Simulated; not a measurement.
# A thicker film of GaN (110) from five thinner ones

In a field along its normal an insulating film takes a dipole p. Written as a length, p/(ε₀AE), it should grow by 1 − 1/ε for each ångström added.

How it was computed: unnamed code, plane waves with PAW datasets (the program's set soft_2), PBEsol; zincblende films relaxed at a bulk in-plane lattice constant near the measured one, then held in weak fields of both signs with a dipole correction (A is the cell's area, E the outer field).

| run | distance between the outer atoms (Å) | p/(ε₀AE) (Å) |
| --- | --- | --- |
| 5 units | 6.428 | 7.389 |
| 6 units | 8.013 | 8.724 |
| 8 units | 11.194 | 11.372 |
| 9 units | 12.784 | 12.696 |
| 12 units | 17.554 | 16.676 |
| 16 units | 23.913 | ? |

**Question.** What value belongs in the row marked “?”, and how far can the other rows tell?

A least-squares line through the 5 rows shown has slope 0.8342 and intercept 2.0329; no row lies more than 0.007 Å off it. That slope means ε = 1/(1 − 0.8342) = 6.03. At 23.913 it gives 0.8342 × 23.913 + 2.0329 = 21.981 Å, beyond the rows fitted. Rounding and scatter of the rows alone allow about ±0.015 Å there.

The run itself gives 21.980 Å: a miss of −0.001 Å, or 0.0 % of the value. The length is met to within 1 %, though ε is more sensitive than the length: the two thickest films give ε = 6.03.

Caveats: This is the electronic response alone. A unit is one step of the cut along the normal (a plane, a pair of planes or a cell), and the layers relax along it, away from their bulk spacing where the functional's lattice constant differs from the one held.

Measured cost of this study's runs, whether or not they are used above (PBEsol, GaN, k-mesh 8×6×1, cutoff 420 eV), all on 4 threads of Arm Neoverse V1, shared host:

| run | atoms | runs | wall time |
| --- | --- | --- | --- |
| relaxation of atoms | 10 | 3 | 38 to 57 s each |
| SCF | 10 | 3 | 14 to 17 s each |
| relaxation of atoms | 12 | 1 | 76 s |
| SCF | 12 | 3 | 19 to 23 s each |
| relaxation of atoms | 16 | 3 | 89 s to 2.2 min each |
| SCF | 16 | 3 | 33 to 40 s each |
| relaxation of atoms | 18 | 1 | 3.2 min |
| SCF | 18 | 3 | 43 to 54 s each |
| relaxation of atoms | 24 | 3 | 3.9 to 5.9 min each |
| SCF | 24 | 3 | 76 to 93 s each |
| relaxation of atoms | 32 | 1 | 10 min |
| SCF and DOS | 32 | 1 | 2.3 min |
| SCF | 32 | 2 | 2.7 min each |
